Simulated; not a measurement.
# CsZnH3 (model cell, started as cubic perovskite with Zn in the octahedra): phonon inputs changed

Which inputs matter for the phonons of CsZnH3 (model cell, started as cubic perovskite with Zn in the octahedra), and which break the run?

Method: DFT r2SCAN, scalar-relativistic, plane waves, PAW; PAW set soft_1.

Report form: the programs' logs are mostly left out.

The structure was built from a prototype and need not be the compound's stable phase.

## 1. The structure

The structure is cubic, space group Pm-3m (No. 221). The conventional cell has a = 4.091 Å, b = 4.091 Å, c = 4.091 Å, α = 90.00°, β = 90.00°, γ = 90.00°. Nearest to Cs lie 12 H at 2.89 Å. Nearest to Zn lie 6 H at 2.05 Å. Nearest to H lie 2 Zn at 2.05 Å and 4 Cs at 2.89 Å and 8 H at 2.89 Å. Farther neighbours are not listed.

## 2. Zone-centre response

The cell comes from relaxations at this level that are not shown. The zone centre comes first: it holds the modes that light can see, as far as symmetry allows. No field response is asked, since the mesh shows no gap.

The input, input.yaml:

```yaml
crystal:
  lattice:
    - [4.0907575584, 0.0, 0.0]
    - [0.0, 4.0907575584, 0.0]
    - [0.0, 0.0, 4.0907575584]
  atoms:
    - { symbol: Cs, position: [0.0, 0.0, 0.0] }
    - { symbol: Zn, position: [0.5, 0.5, 0.5] }
    - { symbol: H, position: [0.5, 0.5, 0.0] }
    - { symbol: H, position: [0.5, 0.0, 0.5] }
    - { symbol: H, position: [0.0, 0.5, 0.5] }
kpoints:
  mp_grid: { grid: [12, 12, 12] }
hamiltonian:
  xc: r2scan
  pseudopotentials: { kind: paw, paw: { folder: soft_1 } }
scf:
  occupations: { method: methfessel_paxton, width: 0.2 }
output:
  eigenvalues: true
phonons:
  method: dfpt
```

The run is started by

```sh
$ dft run input.yaml --threads 4 --pin off --max-ram 16384MiB --backend cpu --events-out ev --progress --plain --runs-dir out
```

Run time: 4.1 min. Hardware: 4 threads of Arm Neoverse V1, shared host; peak memory 4 GiB; 16 min of CPU time.

Numbers from this step:

| Property | Result |
| --- | --- |
| volume per atom | 13.69 Å³ |
| gap on the k-mesh | 0 eV |
| sum-rule residual before enforcement | 6.94e-5 eV/Å² |
| point group | m-3m |
| highest optical mode at the zone centre (no LO-TO term) | 912 cm⁻¹ |
| lowest optical zone-centre mode | -374.5 cm⁻¹ |

Patterns of degenerate modes are one choice out of their space. Modes at Γ, with each element's share of the kinetic energy (negative means imaginary):

```csv
mode,frequency (cm⁻¹),symmetry,Cs %,Zn %,H %
1,-374.5,T1u,4,21,75
2,-374.5,T1u,4,21,75
3,-374.5,T1u,4,21,75
4,0.0,acoustic,66,32,2
5,0.0,acoustic,66,32,2
6,0.0,acoustic,66,32,2
7,224.3,T1u,30,47,24
8,224.3,T1u,30,47,24
9,224.3,T1u,30,47,24
10,836.3,T2u,0,0,100
11,836.3,T2u,0,0,100
12,836.3,T2u,0,0,100
13,912.0,T1u,0,0,99
14,912.0,T1u,0,0,99
15,912.0,T1u,0,0,99
```

Displacements in mode 1 (-374.5 cm⁻¹), the largest set to 1:
```
Cs1  0.00 -0.01  0.02
Zn2  0.00  0.03 -0.07
H3   0.00 -0.13  1.00
H4   0.00 -0.46  0.28
H5   0.00 -0.13  0.28
```

Displacements in mode 13 (912.0 cm⁻¹), the largest set to 1:
```
Cs1  0.00  0.00  0.00
Zn2  0.00 -0.01 -0.01
H3   0.00  0.59 -0.60
H4   0.00 -0.36  1.00
H5   0.00  0.59  1.00
```

Before it was imposed, the acoustic sum rule was missed by 6.9e-5 eV/Å². Small misses are needed for a sound result but don't prove that mesh and cutoff are converged. The lowest optical mode is imaginary, 374.5i cm⁻¹, so the energy falls along it.

## 3. Phonons on a q mesh

Stability and thermal properties need the whole zone. Linear response on a 2×2×2 q mesh gives force constants as far as a supercell of that size would.

input.yaml, as its differences from that of step 2:

```diff
@@ -22 +22,8 @@
   method: dfpt
+  qmesh: [2, 2, 2]
+  temperatures: { t_max: 1000, t_step: 50 }
+  qpath:
+    path:
+      - [[0.0, 0.0, 0.0], [0.0, 0.5, 0.0], [0.5, 0.5, 0.0], [0.0, 0.0, 0.0], [0.5, 0.5, 0.5], [0.0, 0.5, 0.0]]
+      - [[0.5, 0.5, 0.5], [0.5, 0.5, 0.0]]
+    npoints: 10
```

It took 17 min on 4 threads; peak memory 4 GiB.

This step gave:

```
lowest frequency on the path                            : -1196 cm⁻¹
highest frequency on the path or at a solved wavevector : 974.6 cm⁻¹
lowest mode on the q mesh (acoustic modes at Γ apart)   : -1196 cm⁻¹
```

Frequencies (cm⁻¹) solved at each irreducible wavevector; negative means imaginary. Frequencies by wavevector, by row:

```csv
q in reciprocal lattice units,star,mode 1,mode 2,mode 3,mode 4,mode 13,mode 14,mode 15
0 0 0,1,-374.5,-374.5,-374.5,0,912,912,912
0 0 -0.5,3,-349.3,-349.3,94,94,909.4,909.4,958.9
0 -0.5 -0.5,3,-1196,-258.4,61.4,61.4,877.6,877.6,974.6
-0.5 -0.5 -0.5,1,-1093,-1093,102,102,926.8,926.8,926.8
```

Symmetry leaves 4 wavevectors to solve. The lowest mode among them, the acoustic zeros apart, lies at q = (0, -0.5, -0.5) and is imaginary, 1195.7i cm⁻¹, so the energy falls along it.

## 4. Test: SCF threshold 0.001 eV

The change under test: SCF threshold 0.001 eV. Left out, the threshold of a response run is 1e-10 eV or tighter, since second derivatives need a tighter ground state than energies do; the typed value is looser. Against the base run the input also has a cap on SCF iterations.

input.yaml, as its differences from that of step 3:

```diff
@@ -18,2 +18,4 @@
   occupations: { method: methfessel_paxton, width: 0.2 }
+  max_iter: 90
+  convergence: { dr2_threshold: 0.001 }
 output:
```

It took 8 min on 4 threads; peak memory 4 GiB.

The run was cut off at the time limit after its SCF cycle had converged; no result of it is taken.

The fault put into the input: an SCF threshold too loose for phonons.

## 5. Test: cold smearing 0.2 eV

The change under test: cold smearing 0.2 eV. Smearing changes how the states near the Fermi level or the gap screen a displacement.

input.yaml, as its differences from that of step 4:

```diff
@@ -17,5 +17,3 @@
 scf:
-  occupations: { method: methfessel_paxton, width: 0.2 }
-  max_iter: 90
-  convergence: { dr2_threshold: 0.001 }
+  occupations: { method: cold, width: 0.2 }
 output:
```

Run time: 8 min. Hardware: 4 threads; peak memory 4 GiB.

The run was cut off at the time limit after its SCF cycle had converged; no result of it is taken.

## 6. What came out

- highest optical mode at the zone centre (no LO-TO term), base: 912 cm⁻¹
- lowest optical zone-centre mode, base: -374 cm⁻¹

In words: With SCF threshold 0.001 eV the run was stopped at its time limit after 478 s, which says nothing on the setting. With cold smearing 0.2 eV the run was stopped at its time limit after 478 s, which says nothing on the setting. The base run itself has imaginary modes: it ran to its end, but the structure is not a minimum. The q mesh stands for a supercell only 8.2 Å across, so branches between the solved wavevectors are rough. With no gap, or one that is small against the smearing, the frequencies hang on the k mesh and the smearing, most of all near Kohn anomalies. Spin-orbit coupling is left out, which can matter for the heavy elements here. A phonon run warned that its eigensolver left some bands unconverged in a pass. The starting cell was built on a prototype and not taken from a measurement, so the phase need not exist. These are harmonic frequencies at zero temperature: anharmonic shifts, linewidths and thermal expansion are left out.

[Logs are printed without paths, hosts, clocks, repeated set-up lines and the standing remarks that a program may print on its own settings, such as how far it seeks lower states.]

[Hosts, paths, dates, database ids (printed as entryN), source tags and the programs' standing remarks are cut or masked in the printed files.]
